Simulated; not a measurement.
# Barriers and T(E) in SiC/AlN/NbN, part 3 of 6

Aim: where the metal's Fermi level sits in the semiconductor's gap in SiC/AlN/NbN, and what the stack passes. The semiconductor is SiC zinc blende(111), undoped, with its far face capped by hydrogen, and the metal is NbN rock salt(111), with AlN zinc blende(111) between them (whole bilayers). After relaxation the nearest pair at the metal is Nb–Al at 3.14 Å, at a slant. The common net has a side of 3.111 Å, which strains the semiconductor by +0.4 %, the layer between by +0.0 % and the metal by -0.5 %, against typed lattice constants near PBE's. The first steps treat the bulk crystals alone.

PBE DFT, plane waves, PAW files (the session's first sound run).

So far. Step 4 (Relaxing the interfaces): The largest force component on a free atom ends at 0.0096 eV/Å. At one or more of this run's solves the program warned of density in the dipole ramp over its bound, where dipole, forces and levels can be off.

### Step 5. T(E) from the semiconductor into the metal, atomic planes in the barrier 4, gap between the electrodes 7.68 Å

This step: PBE DFT, plane waves, PAW files; ballistic transmission by layer matching between semi-infinite leads.

System of this step: SiC/AlN/NbN. The cell holds 33 atoms: 7 C, 7 Si, 9 N, 2 Al, 7 Nb and 1 H. Cell: a = 3.111 Å, b = 3.111 Å, c = 55.081 Å, α = 90.0°, β = 90.0°, γ = 120.0°. Regions: left electrode, 14 atoms (7 C and 7 Si); barrier, 4 atoms (2 N and 2 Al); right electrode, 14 atoms (7 Nb and 7 N). Vacuum lies along c.

The semiconductor is one lead and the metal the other. The lead's open channels mark its band edges against the Fermi level.

File input.yaml:

```yaml
crystal:
  lattice:
    - [3.111, 0.0, 0.0]
    - [-1.5555, 2.6942050312, 0.0]
    - [0.0, 0.0, 55.0809600296]
  atoms:
    - { symbol: C, position: [0.66666667, 0.33333333, 0.1470562604] }
    - { symbol: Si, position: [0.0, 0.0, 0.1584791955] }
    - { symbol: C, position: [0.0, 0.0, 0.1929234906] }
    - { symbol: Si, position: [0.33333333, 0.66666667, 0.2043464257] }
    - { symbol: C, position: [0.33333333, 0.66666667, 0.2387907208] }
    - { symbol: Si, position: [0.66666667, 0.33333333, 0.2502136559] }
    - { symbol: C, position: [0.66666667, 0.33333333, 0.284657951] }
    - { symbol: Si, position: [0.0, 0.0, 0.2960808861] }
    - { symbol: C, position: [0.0, 0.0, 0.3305251812] }
    - { symbol: Si, position: [0.33333333, 0.66666667, 0.3419481163] }
    - { symbol: C, position: [0.33333333, 0.66666667, 0.3763924114] }
    - { symbol: Si, position: [0.66666667, 0.33333333, 0.3878153466] }
    - { symbol: C, position: [0.66666667, 0.33333333, 0.4224676515] }
    - { symbol: Si, position: [0.0, 0.0, 0.4333504028] }
    - { symbol: "N", position: [0.0, 0.0, 0.465954212] }
    - { symbol: Al, position: [0.33333333, 0.66666667, 0.4787195861] }
    - { symbol: "N", position: [0.33333333, 0.66666667, 0.5123060815] }
    - { symbol: Al, position: [0.66666667, 0.33333333, 0.5259472162] }
    - { symbol: Nb, position: [0.0, 0.0, 0.5727797803] }
    - { symbol: "N", position: [0.33333333, 0.66666667, 0.5937612986] }
    - { symbol: Nb, position: [0.66666667, 0.33333333, 0.6166608139] }
    - { symbol: "N", position: [0.0, 0.0, 0.6399565892] }
    - { symbol: Nb, position: [0.33333333, 0.66666667, 0.6632523646] }
    - { symbol: "N", position: [0.66666667, 0.33333333, 0.68654814] }
    - { symbol: Nb, position: [0.0, 0.0, 0.7098439153] }
    - { symbol: "N", position: [0.33333333, 0.66666667, 0.7331396907] }
    - { symbol: Nb, position: [0.66666667, 0.33333333, 0.7564354661] }
    - { symbol: "N", position: [0.0, 0.0, 0.7797312414] }
    - { symbol: Nb, position: [0.33333333, 0.66666667, 0.8030270168] }
    - { symbol: "N", position: [0.66666667, 0.33333333, 0.8263227922] }
    - { symbol: Nb, position: [0.0, 0.0, 0.8496185675] }
    - { symbol: "N", position: [0.33333333, 0.66666667, 0.8729143429] }
    - { symbol: H, position: [0.66666667, 0.33333333, 0.1270856571] }
kpoints:
  mp_grid: { grid: [12, 12, 1] }
scf:
  occupations: { method: fermi_dirac, width: 0.1 }
  max_iter: 150
hamiltonian:
  xc: pbe
efield:
  axis: 3
  dipole_correction: true
output:
  transmission:
    kmesh: [18, 18]
    e_range: [-2.5, 2.5]
    de: 0.05
    leads: [[5, 7], [25, 27]]
  dos: { projected: true, e_range: [-6, 5], de: 0.05 }
  write_potential: true
  write_density: true
  volumetric_format: npy
  elf: true
```

The run is started by

```bash
$ dft run input.yaml --threads 4 --pin off --max-ram 16384MiB --backend cpu --events-out ev --progress --plain --runs-dir out
```

Numbers of over 12 decimals in the logs are rounded to 6 here.

The program printed:

```text
[...]
Crystal: 33 atoms, lattice volume = 461.671 Å³
Basis set: ecut = 420 eV, 8981 PW (Γ)
Bands: 133, of which v1, the nominal top of the filled ones, is band 100 counted from 1 (99 counted from 0)
Symmetry: 6 space group operations
[...]
k-points: 19 of 144 (time reversal used)
[...]
SCF iter   1: F=—  HF=-42639.394331 eV  |F-HF|=—  |Δ(HF+E_count)|=         —  Δρ=6.59e-3  dr2=3.53e0  ethr=1.77e-3  p=-0.164 e·Å  D=-6.45e-2 V/Å  ΔV_dip=3.55 eV  dr2_dipole=6.73e-2  V_vac-E_F(+/−)=7.06/3.50 eV  ⟨swp⟩=7.8  Hψ=12759  notcnv=0  defer=105
[...]
SCF iter  26: F=-42639.225637 eV  HF=-42639.225637 eV  |F-HF|=3.16e-8  |Δ(HF+E_count)|=   2.27e-9  Δρ=9.49e-7  dr2=3.33e-8  ethr=5.03e-11  p=-0.213 e·Å  D=-8.33e-2 V/Å  ΔV_dip=4.59 eV  dr2_dipole=6.72e-10  V_vac-E_F(+/−)=7.36/2.78 eV  ⟨swp⟩=17.0  Hψ=8635  notcnv=0
[...]
SCF 1 converged in 26 iterations: F = -42639.225637 eV  dr2 = 3.33e-8
[...]
transmission: 174 of 1702 steps passed
transmission: 342 of 1702 steps passed
[...]
transmission: 1702 of 1702 steps passed
WARN: The output density's exchange-correlation potential varies sharply where the density is thin. Do not read a vacuum level from v_tot or v_xc, or from such a field of the output density. On a cell that repeats whose density bears no net charge and no dipole along the vacuum's axis use v_es (v_loc + v_h of the components); under efield.dipole_correction with no amplitude use v_es + v_field, which holds any externa [...]
SCF converged after 26 iterations
Free energy (F): -42639.225637 eV
[...]
Internal energy: -42638.975191 eV  (E = F + TS)
E sigma→0 (E₀):  -42639.100414 eV
Entropy (-TS):   -0.250446 eV (-7.589 meV/atom)
Fermi energy:    9.590804 eV
Dipole field:    D = -0.083269 V/Å  (p = -0.212448 e·Å, saw-weighted, corrected)
Work function:   Φ+ = 7.3625 eV   Φ− = 2.7759 eV
[...]
--- Band table (eV; the first three rows and the last of 19) ---
  k-point 0: bands = [... 96 lower, 8.3117, 8.3117, 8.4074, 8.8324, 8.8324, 8.9637, 9.5131, 9.5131, ... 29 higher]
  k-point 1: bands = [... 96 lower, 8.2932, 8.5006, 8.5920, 8.8348, 9.0447, 9.1104, 9.4906, 9.6312, ... 29 higher]
  k-point 2: bands = [... 96 lower, 8.4867, 8.6792, 8.8646, 8.9628, 9.3395, 9.4397, 9.5994, 10.0163, ... 29 higher]
  k-point 18: bands = [... 96 lower, 9.2098, 9.3374, 9.6337, 9.9023, 9.9877, 10.0599, 10.4154, 10.4540, ... 29 higher]
--- Transmission ---
  basis      : 73 plane waves across, 46 finite elements along
  points     : 37, standing for a mesh of 18 x 18
  energies   : 101 from -2.500000 to 2.500000 eV about the Fermi level, 0.050000 eV apart; the leads are filled to 0.000000 eV, and channels, transmission and decay are at 0.000000 eV
  crystal 0  : C1Si1, at the sites [5, 7], period 2.5264 Å, over 15.16 Å; its Hamiltonian steps by up to 90.8 meV: too much for a lead, lay more layers or, if its atoms are ordered, name the step of that order
    offset         : up to 0.0000 Å between an atom of the period and one for which it stands
    channels       : 2.777778e-2 a spin
    conductance    : none, the energies end too early or step too widely for 300 K: set another output.transmission.e_range or a lower de, or, where they end at an eighth of basis.ecutwfc, a higher one
    slowest decay  : 0.0853 /Å at (0.4444, 0.0556)
  crystal 1  : Nb1N1, at the sites [25, 27], period 2.5663 Å, over 15.40 Å; its Hamiltonian steps by up to 36.5 meV: too much for a lead, lay more layers or, if its atoms are ordered, name the step of that order
[...]
channels       : 1.672840e0 a spin
[...]
slowest decay  : 0.0103 /Å at (0.2778, 0.1667)
  junction   : crystal 0 to crystal 1, 16.94 to 38.97 Å
    transmission   : 1.081961e-3 a spin
[...]
```

Run time: 2.6 min. Hardware: 4 threads of Arm Neoverse V2, shared host; peak memory 2.3 GiB.

Reading the cycles: dr2 is the Hartree energy of the density residual (eV), the measure of convergence; HF is the Harris–Foulkes estimate of the energy, which meets the free energy F at convergence.

This run has no spin polarisation although its electron count is odd.

This step gave:

```
free energy                                         : -42639.2256 eV
Fermi energy                                        : 9.591 eV
level to which the leads are filled                 : 0 eV from the Fermi level
transmission at the Fermi level (a spin, zone mean) : 0.001082
channels of the lower lead                          : 0.02778
channels of the upper lead                          : 1.673
potential step in the lower lead                    : 90.8 meV
potential step in the upper lead                    : 36.5 meV
```

One spin. Transmission, zone mean against energy, zero at the Fermi level:

```
energy (eV)  transmission, zone mean
      -2.50                  0.00466
      -2.35                  0.00294
      -2.15                  0.00546
      -2.00                   0.0369
      -1.80                   0.0181
      -1.65                  0.00458
      -1.45                        0
      -1.30                        0
      -1.10                        0
      -0.95                        0
      -0.80                        0
      -0.60                        0
      -0.45                        0
      -0.25                        0
      -0.10                   1.0e-4
       0.00                  0.00108
       0.10                  0.00561
       0.25                  0.00738
       0.45                   0.0158
       0.60                   0.0111
       0.80                   0.0216
       0.95                   0.0290
       1.00                   0.0692
       1.10                   0.0590
       1.30                   0.0748
       1.40                   0.0850
       1.45                   0.0764
       1.65                    0.104
       1.80                   0.0888
       1.90                    0.115
       2.00                   0.0798
       2.15                   0.0645
       2.30                   0.0803
       2.35                   0.0765
       2.50                   0.0699
```

One spin. Table of open channels, zone mean by energy, zero at the Fermi level:

| energy (eV) | lower lead | upper lead |
| --- | --- | --- |
| -2.50 | 0.991 | 0.731 |
| -2.35 | 0.75 | 0.75 |
| -2.25 | 0.657 | 0.824 |
| -2.10 | 0.565 | 0.935 |
| -1.95 | 0.435 | 1.01 |
| -1.80 | 0.287 | 1.09 |
| -1.70 | 0.194 | 1.15 |
| -1.55 | 0.0648 | 1.15 |
| -1.40 | 0 | 1.28 |
| -1.30 | 0 | 1.35 |
| -1.15 | 0 | 1.33 |
| -1.00 | 0 | 1.46 |
| -0.90 | 0 | 1.5 |
| -0.75 | 0 | 1.48 |
| -0.60 | 0 | 1.57 |
| -0.45 | 0 | 1.74 |
| -0.35 | 0 | 1.80 |
| -0.20 | 0 | 1.83 |
| -0.05 | 0.00926 | 1.78 |
| 0.00 | 0.0278 | 1.67 |
| 0.05 | 0.0278 | 1.80 |
| 0.20 | 0.0648 | 1.82 |
| 0.35 | 0.120 | 1.91 |
| 0.45 | 0.120 | 1.95 |
| 0.60 | 0.139 | 2.04 |
| 0.75 | 0.176 | 2.15 |
| 0.90 | 0.213 | 2.32 |
| 1.00 | 0.306 | 2.40 |
| 1.15 | 0.306 | 2.43 |
| 1.30 | 0.343 | 2.43 |
| 1.40 | 0.361 | 2.68 |
| 1.55 | 0.472 | 2.39 |
| 1.70 | 0.528 | 2.34 |
| 1.80 | 0.528 | 2.44 |
| 1.95 | 0.602 | 2.17 |
| 2.10 | 0.639 | 2.02 |
| 2.25 | 0.713 | 1.70 |
| 2.35 | 0.769 | 1.63 |
| 2.50 | 0.898 | 1.55 |

Transmission over k1 and k2. At 0.0000 eV from the Fermi level.

Values in units of 1e-2, 12 rows by 16 columns, each cell a mean:
```
0.3 2.4 0.0 0.0 0.0 0.0 0.0 0.0 2.7 0.0 0.0 0.0 0.0 0.0 0.0 0.0
0.0 0.0 0.0 0.0 0.0 0.0 0.0 0.0 0.0 0.0 0.0 0.0 0.0 0.0 0.0 0.0
0.0 0.0 0.0 0.0 0.0 0.0 0.0 0.0 0.0 0.0 0.0 0.0 0.0 0.0 0.0 0.0
0.0 0.0 0.0 0.0 0.0 0.0 0.0 0.0 0.0 0.0 0.0 0.0 0.0 0.0 0.0 0.0
0.0 0.0 0.0 0.0 0.0 0.0 0.0 0.0 0.0 0.0 0.0 0.0 0.0 0.0 0.0 0.0
1.8 2.4 0.0 0.0 0.0 0.0 0.0 0.0 0.0 0.0 0.0 0.0 0.0 0.0 0.0 2.7
0.0 0.0 0.0 0.0 0.0 0.0 0.0 0.0 0.0 0.0 0.0 0.0 0.0 0.0 0.0 0.0
0.0 0.0 0.0 0.0 0.0 0.0 0.0 0.0 0.0 0.0 0.0 0.0 0.0 0.0 0.0 0.0
0.0 0.0 0.0 0.0 0.0 0.0 0.0 0.0 0.0 0.0 0.0 0.0 0.0 0.0 0.0 0.0
0.0 0.0 0.0 0.0 0.0 0.0 0.0 0.0 0.0 0.0 0.0 0.0 0.0 0.0 0.0 0.0
0.0 0.0 0.0 0.0 0.0 0.0 0.0 0.0 1.4 0.0 0.0 0.0 0.0 0.0 0.0 1.4
1.5 0.0 0.0 0.0 0.0 0.0 0.0 0.0 2.8 0.0 0.0 0.0 0.0 0.0 0.0 1.4
```
Columns: k1 (b1) from -0.5 to 0.444; rows upwards: k2 (b2) from -0.5 to 0.444.

Projected DOS an atom over height of the atomic layer and energy from the Fermi level. Layers: H C Si C Si C Si C Si C Si C Si C Si N Al N Al Nb N Nb N Nb N Nb N Nb N Nb N Nb N; projections on atoms miss part of the total, and the computed bands can run out at the top of the range; a column is the mean of 3 neighbouring layers, the last of those left over.

Values in states/eV, 22 rows by 11 columns, each cell a mean:
```
0.15 0.14 0.14 0.13 0.14 0.12 0.42 0.32 0.26 0.33 0.25
0.26 0.25 0.31 0.23 0.29 0.20 0.74 0.63 0.57 0.64 0.30
0.28 0.33 0.38 0.32 0.45 0.32 0.50 0.53 0.41 0.63 0.22
0.23 0.28 0.40 0.34 0.35 0.31 0.41 0.51 0.38 0.53 0.48
0.16 0.13 0.14 0.18 0.26 0.18 0.32 0.69 0.53 0.82 0.80
0.11 0.13 0.16 0.11 0.14 0.08 0.55 1.20 0.73 1.24 0.77
0.05 0.10 0.11 0.14 0.19 0.08 0.61 1.47 0.94 1.42 0.70
0.02 0.07 0.08 0.07 0.08 0.05 0.54 1.17 0.59 1.04 0.58
0.01 0.05 0.06 0.05 0.09 0.05 0.44 0.74 0.52 0.67 0.40
0.00 0.01 0.03 0.04 0.04 0.04 0.43 0.58 0.42 0.62 0.33
0.00 0.00 0.00 0.01 0.02 0.06 0.55 0.49 0.35 0.57 0.26
0.00 0.00 0.00 0.00 0.00 0.04 0.37 0.44 0.30 0.49 0.31
0.02 0.02 0.00 0.00 0.00 0.07 0.41 0.34 0.26 0.35 0.49
0.13 0.15 0.09 0.09 0.02 0.19 0.69 0.33 0.21 0.31 1.06
0.22 0.40 0.28 0.33 0.08 0.24 0.31 0.27 0.20 0.25 0.74
0.31 0.63 0.42 0.55 0.26 0.46 0.20 0.25 0.14 0.17 0.43
0.34 0.62 0.40 0.64 0.40 0.48 0.12 0.14 0.08 0.08 0.31
0.34 0.63 0.48 0.60 0.49 0.60 0.11 0.10 0.12 0.16 0.66
0.33 0.65 0.51 0.59 0.45 0.92 0.16 0.10 0.21 0.12 0.05
0.31 0.57 0.44 0.59 0.43 0.69 0.22 0.30 0.41 0.34 0.20
0.31 0.43 0.33 0.47 0.44 0.57 0.37 0.55 0.60 0.57 0.46
0.38 0.33 0.35 0.37 0.35 0.55 0.81 1.10 1.45 1.19 0.94
```
Columns: height of the atomic layer (Å) from 7.94 to 46.8 (not evenly spaced); rows upwards: energy from the Fermi level (eV) from -6 to 5.

Electrostatic potential energy in the ca plane at fractional y = 0.333, with atoms of C and Si and Al and Nb and N and H within 0.2 Å of it. With pseudopotentials it is smooth inside the atoms' cores, unlike the true potential.

Values in eV, 5 rows by 16 columns, each cell a mean:
```
 15  15  14  14  14  14  12   5  -5  11  12   9  10 -13  -7  -4
 15  15  14  14  14  14   4 -24 -30  12  13  11   9 -32 -24 -29
 15  15  14  14  14  14  12   4  -6  11  12   9  10 -13  -8  -5
 15  15  14  14  14  14  14  13   5   7   8   3  10   7   9   9
 15  15  14  14  14  14  14  13   4   7   8   3  10   8  10   9
```
Columns run along c (16.0 Å, from fractional 0.00 to 0.29 of the cell; values clipped at the 3rd and 97th percentile), rows up along a (3.1 Å). Atoms in or near the plane, at fractional coordinates: C at (0.15, 0.67), Si at (0.25, 0.67), C at (0.28, 0.67), H at (0.13, 0.67).

Valence density in the ca plane at fractional y = 0.333, with atoms of C and Si and Al and Nb and N and H within 0.2 Å of it. It is the smooth field of the valence electrons, not physical close to the nuclei.

Ten steps, logarithmic in the rise over the least value, from '0' (0.1 e/Å³) to '9' (5.0 e/Å³), each cell a mean:
```
33321234444345665321233211223322222233333457
11110123333456776420011100122101233233223479
01100123212567776420000000011000233222223589
12211124433456776420011100122211232233333479
34332234544334565322233211233332222234434456
55543334543222444323454322344432222345555444
56543334443112333333455422345432112356655543
45543234443223444323444322234432222345544444
```
Columns run along c (16.0 Å, from fractional 0.33 to 0.62 of the cell), rows up along a (3.1 Å). Atoms in or near the plane, at fractional coordinates: Si at (0.39, 0.67), C at (0.42, 0.67), Al at (0.53, 0.67), Nb at (0.62, 0.67).

ELF in the ca plane at fractional y = 0.333, with atoms of C and Si and Al and Nb and N and H within 0.2 Å of it. It is the smooth field of the valence electrons, not physical close to the nuclei.

Ten even steps from '0' (0.00 × 1e-1) to '9' (9.95 × 1e-1), each cell a mean:
```
00000000000000136776688731134542125775356788
00000000000001379998646630001110013321488646
00000000000001589999504630000000012123498404
00000000000000379998657730001110014432488657
00000000000000025665688731135542135775346788
00000000000000000012466533468874245776212466
00000000000000000000234324578974345665200234
00000000000000000112467532467863235776212467
```
Columns run along c (16.0 Å, from fractional 0.01 to 0.30 of the cell), rows up along a (3.1 Å). Atoms in or near the plane, at fractional coordinates: C at (0.15, 0.67), Si at (0.25, 0.67), C at (0.28, 0.67), H at (0.13, 0.67).

The semiconductor's channels close between -1.50 and -0.10 eV. In the worse lead the potential repeats within 91 meV, which the program flags as too much for a lead, so a field runs through the lead, as a polar stacking gives, or the lead is short. At one or more of this run's solves the program warned of density in the dipole ramp over its bound, where dipole, forces and levels can be off.

(Part 3 of 6 ends here.)

[Logs are printed without paths, hosts, clocks, repeated set-up lines and the standing remarks that a program may print on its own settings, such as how far it seeks lower states.]

[Hosts, paths, dates, database ids (printed as entryN), source tags and the programs' standing remarks are cut or masked in the printed files.]
